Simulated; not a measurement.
# SnC (honeycomb monolayer): band gap by G0W0 on PBE, part 2 of 2

Wanted: the gap of SnC (honeycomb monolayer) with a many-body correction, and the time that it takes.

PBE, then G0W0 on it, plane waves, PAW. Known limits of the many-body steps: finite bands, screening cutoff and k mesh; no spin-orbit coupling in G0W0; screening cutoff under 40 eV in some runs; crude mesh.

So far. Step 2 (Bands along the symmetry lines): Over mesh and path the gap is 0.924 eV, from k = (0.333, 0.333, 0.000) to k = Γ. The least direct gap found is 1.595 eV, at k = Γ. The program's warnings for this run: xc potential rough in thin density. Step 3 (The quasiparticle correction): Over 6 of 7 irreducible mesh points the G0W0 gap is 1.962 eV, from k = (0.333, 0.333, 0.000) to k = Γ. The PBE gap of this run on the mesh is 0.924 eV.

In doubt: masses and optical values from hybrid runs of this build are listed as unsure (in some of the runs), which bears on the screening that GW takes from such a start.

## Step 4: Spin-orbit coupling in PBE

This run has two-component orbitals with spin-orbit coupling.

This step: DFT, PBE with spin-orbit coupling, plane waves, PAW; PAW set soft_1.

input.yaml

```yaml
crystal:
  lattice:
    - [3.5943017219, 0.0, 0.0]
    - [-1.7971508609, 3.1127566001, 0.0]
    - [0.0, 0.0, 23.2]
  atoms:
    - { symbol: Sn, position: [0.3333333333, 0.6666666667, 0.4999116501] }
    - { symbol: C, position: [0.6666666667, 0.3333333333, 0.5000883499] }
  periodic: [true, true, false]
kpoints:
  mp_grid: { grid: [9, 9, 1] }
  band_path:
    path:
      - [0, 0, 0]
      - [0.5, 0, 0]
      - [0.3333333333333, 0.3333333333333, 0]
      - [0, 0, 0]
    npoints: 10
hamiltonian:
  xc: pbe
  pseudopotentials: { kind: paw_fr, paw: { folder: soft_1 } }
scf:
  occupations: { method: fermi_dirac, width: 0.02 }
  n_extra_bands: 8
magnetization:
  noncollinear: true
  spin_orbit: true
output:
  eigenvalues: true
```

The run is started by

```sh
$ dft run input.yaml --threads 4 --pin off --max-ram 17510MiB --backend cpu --events-out ev --progress --plain --runs-dir out
```

Numbers of over 12 decimals in the logs are rounded to 6 here.

Output:

```text
[...]
non-collinear run that drives no moment, with spin-orbit: no starting moment large enough to seed its density (crystal.atoms[].spin), no starting occupations that ask for one, no magnetisation constraint and no magnetic field, so the semilocal B_xc is pinned to zero
Crystal: 2 atoms, lattice volume = 259.566 Å³
Basis set: ecut = 420 eV, 4985 PW (Γ)
Bands: 26, of which v1, the nominal top of the filled ones, is band 18 counted from 1 (17 counted from 0)
Symmetry: 6 space group operations + 6 with time reversal
[...]
k-points: 12 of 81 (time reversal used)
Projection manifold: j_resolved (fully-relativistic pseudo-atomic orbitals)
[...]
SCF iter   1: F=—  HF=-6277.240600 eV  |F-HF|=—  |Δ(HF+E_count)|=         —  Δρ=4.61e-2  dr2=9.81e0  dr2_m=0.00e0 (ungated)  ethr=3.10e-3  |M|=0.00e0 ∫|m|=0.00e0 μB  |m|>n=0.0e0 m-floor=0.0e0 τ_xc=0.0e0  β_m=0.30  ⟨swp⟩=19.3  Hψ=3358  notcnv=0
[...]
SCF iter   9: F=-6274.724678 eV  HF=-6274.724678 eV  |F-HF|=1.21e-9  |Δ(HF+E_count)|=   9.57e-8  Δρ=1.57e-6  dr2=5.17e-9  dr2_m=0.00e0 (ungated)  ethr=5.56e-10  |M|=0.00e0 ∫|m|=0.00e0 μB  |m|>n=0.0e0 m-floor=0.0e0 τ_xc=0.0e0  ⟨swp⟩=20.1  Hψ=2490  notcnv=0
SCF 1 converged in 9 iterations: F = -6274.724678 eV  dr2 = 5.17e-9
[...]
SCF converged after 9 iterations
Magnetization: |M| = 0.0000 μB,  M = (+0.0000, +0.0000, +0.0000) μB
Absolute magnetization: 0.0000 μB (∫|m|)
  site 0: m = (+0.0000, +0.0000, +0.0000) μB, |m| = 0.0000 μB  (R = 0.86 Å)
  site 1: m = (+0.0000, +0.0000, +0.0000) μB, |m| = 0.0000 μB  (R = 0.86 Å)
Free energy (F): -6274.724678 eV
[...]
Internal energy: -6274.724678 eV  (E = F + TS)
E sigma→0 (E₀):  -6274.724678 eV
Fermi energy:    -4.067498 eV
[...]
--- Band table (eV; the first three rows and the last of 12) ---
  k-point 0: bands = [... 14 lower, -5.2772, -5.2772, -5.1590, -5.1590, -3.6102, -3.6102, -0.6059 (-0.6093°), -0.6059 (-0.6093°), ... 4 higher]
  k-point 1: bands = [... 14 lower, -6.4291, -6.4277, -5.5023, -5.5022, -2.7856, -2.7855, -0.4710 (-0.4733°), -0.4699 (-0.4722°), ... 4 higher]
  k-point 2: bands = [... 14 lower, -6.8135, -6.8124, -6.1230, -6.1228, -2.0002, -1.9998, -0.4698 (-0.4699°), -0.4683 (-0.4683°), ... 4 higher]
  k-point 11: bands = [... 14 lower, -9.2773, -9.0465, -4.5457, -4.5334, -2.5136, -2.5017, 0.5956, 0.5996, ... 4 higher]
  ° read free of the cell's end (the report's vacuum.weakly_bound_levels)
```

Run time: 15 s. Hardware: 4 threads of Arm Neoverse V1, shared host; peak memory 0.91 GiB; 55 s of CPU time.

This step gave:

| Quantity | Value |
| --- | --- |
| filled bands | 18 |
| gap | 0.9231 eV |
| valence top at | K |
| conduction bottom at | Γ |
| least direct gap | 1.549 eV |
| cell height | 23.2 Å |
| thickness between outer atoms | 0.004099 Å |
| ionisation potential (top face) | 4.540 eV |
| electron affinity (top face) | 3.617 eV |

Over mesh and path the gap is 0.923 eV, from k = (0.333, 0.333, 0.000) to k = Γ. The least direct gap found is 1.549 eV, at k = Γ. PBE+SOC against PBE: 0.923 − 0.924 = −0.001 eV. The runs also differ in mesh (6×6×1 and 9×9×1), so how much of this comes from spin-orbit coupling alone is not known.

## Step 5: Side by side

Each gap is the least one over the points named; times are wall times on shared hosts, not benchmarks. A G0W0 time includes the run's own self-consistent start. Rows marked * are further runs, not shown as steps, whose inputs differ from the G0W0 step on the same start in the columns given; solver thresholds can differ too.

| level | mesh | files, cutoff | bands summed, screening | points | gap (eV) | valence top | conduction bottom | least direct gap (eV) | time |
| --- | --- | --- | --- | --- | --- | --- | --- | --- | --- |
| PBE | 6×6×1 | soft_1 PAW, 420 eV | - | mesh and path | 0.924 | (0.333, 0.333, 0.000) | Γ | 1.595 | 2.3 s |
| PBE+SOC | 9×9×1 | soft_1 PAW, 420 eV | - | mesh and path | 0.923 | (0.333, 0.333, 0.000) | Γ | 1.549 | 15 s |
| G0W0@PBE* | 6×6×1 | soft_1 PAW, 420 eV | 91, 27 eV | 6 of 7 irreducible mesh points | 1.743 | (0.333, 0.333, 0.000) | Γ | 2.288 | 11 s |
| G0W0@PBE* | 6×6×1 | soft_1 PAW, 420 eV | 242, 54 eV | 6 of 7 irreducible mesh points | 1.927 | (0.333, 0.333, 0.000) | Γ | 2.514 | 47 s |
| G0W0@PBE | 6×6×1 | soft_1 PAW, 420 eV | 512, 90 eV | 6 of 7 irreducible mesh points | 1.962 | (0.333, 0.333, 0.000) | Γ | 2.639 | 3.5 min |
| G0W0@PBE* | 6×6×1 | soft_1 PAW, 420 eV | 933, 135 eV | 6 of 7 irreducible mesh points | 1.949 | (0.333, 0.333, 0.000) | Γ | 2.679 | 15 min |
| G0W0@PBE* | 9×9×1 | soft_1 PAW, 420 eV | 242, 54 eV | 8 of 12 irreducible mesh points | 2.019 | (0.333, 0.333, 0.000) | Γ | 2.603 | 2.2 min |
| G0W0@PBE* | 3×3×1 | soft_1 PAW, 420 eV | 242, 54 eV | all 3 irreducible mesh points | 1.491 | (0.333, 0.333, 0.000) | Γ | 2.057 | 13 s |

## Step 6: Outcome

```yaml
pbe_gap_over_mesh_and_path: 0.924 eV, from k = (0.333, 0.333, 0.000) to k = Γ
g0w0_pbe_gap_over_6_of_7_irreducible_mesh_points: 1.962 eV, from k = (0.333, 0.333, 0.000) to k = Γ
pbe_soc_gap_over_mesh_and_path: 0.923 eV
gw_settings: 6×6×1 mesh, 503 empty bands, screening to 90 eV, PAW set soft_1 files
known_limits: finite bands, screening cutoff and k mesh; no spin-orbit coupling in G0W0; screening cutoff under 40 eV in some runs; crude mesh
```

In words: Over 6 of 7 irreducible mesh points the G0W0 gap is 1.962 eV, from k = (0.333, 0.333, 0.000) to k = Γ. The PBE gap of this run on the mesh is 0.924 eV. The two states that bound the G0W0 gap lie that far apart at the start, so the correction of the gap is 1.962 − 0.924 = +1.038 eV. The valence state moves by −4.972 − (−4.532) = −0.440 eV and the conduction state by −3.010 − (−3.609) = +0.599 eV, on the run's own scale; with 91 bands the edge states move by +0.080 and +0.900 eV, so the split between the edges depends on the bands and cutoff. Both edges that PBE shows over mesh and path lie at k points where levels were corrected. Levels at other points were not corrected, so a lower G0W0 gap elsewhere in the zone is not ruled out. From 91 bands and 27 eV to 933 bands and 135 eV the gap moves by 1.949 − 1.743 = +0.206 eV (rung by rung 1.743, 1.927, 1.962, 1.949 eV); bands and screening cutoff rise together, so their parts are not told apart. The gap turns back along the series (1.743, 1.927, 1.962, 1.949 eV), so no line is drawn and the limit is not known. With the 9×9×1 mesh in place of the 6×6×1 mesh and all else as in the G0W0@PBE row with 242 bands, the gap differs by 2.019 − 1.927 = +0.092 eV, and that of the start by 0.924 − 0.924 = +0.000 eV. With the 3×3×1 mesh in place of the 6×6×1 mesh and all else as in the G0W0@PBE row with 242 bands, the gap differs by 1.491 − 1.927 = −0.436 eV, and that of the start by 0.894 − 0.924 = −0.030 eV. G0W0 on other starts in this series, not shown as steps and not all at these settings: 2.546 eV on HSE06 (6×6×1, soft_1 PAW, 242 bands, 54 eV). PBE+SOC against PBE: 0.923 − 0.924 = −0.001 eV. The runs also differ in mesh (6×6×1 and 9×9×1), so how much of this comes from spin-orbit coupling alone is not known. What spin-orbit coupling does to the G0W0 levels was not computed, so no sum with the G0W0 gap is formed. The G0W0 runs are scalar-relativistic. G0W0 is shown with one set of atomic data (soft_1 PAW), so the error from the files is not known here. A screening cutoff under 40 eV is crude: G0W0@PBE with 91 bands at 27 eV. The 3×3×1 mesh is crude for this cell: the images of its supercell lie only 11 Å apart.

[Paths, hosts, dates, memory and timing lines, banners, echoed tables and standing remarks are left out of the program output.]

[Logs are printed without paths, hosts, clocks, repeated set-up lines and the standing remarks that a program may print on its own settings, such as how far it seeks lower states.]

[Runs of the session that timed out or met a known fault of the program may be left out.]

[Cells called generated may have been cut or substituted from an entry of the Crystallography Open Database or the Materials Project.]

[Hosts, paths, dates, database ids (printed as entryN), source tags and the programs' standing remarks are cut or masked in the printed files.]
